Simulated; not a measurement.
# Calculated records

```xyz
8
Lattice="3.370 0.000 0.000 -1.685 2.919 0.000 0.000 0.000 29.915" Properties=species:S:1:pos:R:3 subject="4-layer honeycomb BAs (AA') in a perpendicular field" method="plane-wave DFT, PBE-D3(BJ), built-in PAW (set soft_1); PAW set soft_1 (and 1 further level or step)" program="unnamed code" settings_of_one_run="cutoff 420 eV, 18×18×1 k-mesh, smearing width 0.02585 eV, 4 layers, stack 4-layer honeycomb BAs (AA'), PAW set soft 1" cost="6 runs, 7.6 min in all on 2 threads of Arm Neoverse V1, shared host (the runs of this entry)" notes="The program’s warnings: xc potential rough in thin density. Semilocal functionals give gaps that are too small, and excitons are not included. Spin-orbit coupling is left out." gap_without_field="0.654 eV" ionisation_energy_upper_face="4.89 eV" electron_affinity_upper_face="4.24 eV" equivalent_conductor_thickness_atoms_held="12.9 Å"
As    1.685    0.973    9.008
B     0.000    1.946    9.000
As    0.000    1.946   12.985
B     1.685    0.973   12.984
As    1.685    0.973   16.930
B     0.000    1.946   16.931
As    0.000    1.946   20.907
B     1.685    0.973   20.915
```

[Logs are printed without paths, hosts, clocks, repeated set-up lines and the standing remarks that a program may print on its own settings, such as how far it seeks lower states.]

[Hosts, paths, dates, database ids (printed as entryN), source tags and the programs' standing remarks are cut or masked in the printed files.]

[Maps of the electrostatic potential energy from the program leave out the sawtooth potential of an applied field or a dipole correction, so their vacuum need not be flat; planar profiles and work functions include it.]
